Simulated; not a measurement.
Rows from a G0W0 calculation on MoS2/WS2 (heterobilayer) (G0W0 on PBE, plane waves, PAW; 9×9×1 mesh, 599 empty bands, screening to 80 eV), in eV. Spin-orbit coupling is left out.

```tsv
row	k	band	start	Σx	Σc at the solution	Vxc
A	Γ	v2	-6.108	-18.326	0.991	-17.199
B	(0.333, 0.333, 0.000)	v1	-5.695	-18.824	0.522	-18.146
C	(0.333, 0.333, 0.000)	c1	-4.143	-16.203	-3.659	-20.577
D	Γ	c1	-3.081	-13.723	-4.058	-18.460
E	Γ	v1	-5.572	-19.002	0.800	-18.082
F	(0.333, 0.333, 0.000)	c2	-3.753	-15.853	-3.558	-19.939
```

**Question.** Work out each quasiparticle level and how far it moved.

The quasiparticle equation reads E = start + Σx + Σc(E) − Vxc.

```tsv
row	E (eV)	shift (eV)
A	-6.244	−0.136
B	-5.851	−0.156
C	-3.429	+0.714
D	-2.402	+0.679
E	-5.691	−0.119
F	-3.225	+0.528
```

The gap over the computed points goes from 1.43 eV to 2.26 eV.

Limits: not at the basis limit; coarse mesh for a sheet; no spin-orbit coupling.

The run (G0W0, PBE, MoWS4, 6 atoms, k-mesh 9×9×1, cutoff 420 eV, 599 empty bands, screening cutoff 80 eV, contour deformation) took 75 s on 1 × NVIDIA H100 80GB HBM3 (shared by up to 3 runs) with 3 threads of AMD EPYC 7R13 (Zen 3), shared host.

[Paths, hosts, dates, memory and timing lines, banners, echoed tables and standing remarks are left out of the program output.]

[Logs are printed without paths, hosts, clocks, repeated set-up lines and the standing remarks that a program may print on its own settings, such as how far it seeks lower states.]

[Runs of the session that timed out or met a known fault of the program may be left out.]

[Cells called generated may have been cut or substituted from an entry of the Crystallography Open Database or the Materials Project.]

[Hosts, paths, dates, database ids (printed as entryN), source tags and the programs' standing remarks are cut or masked in the printed files.]
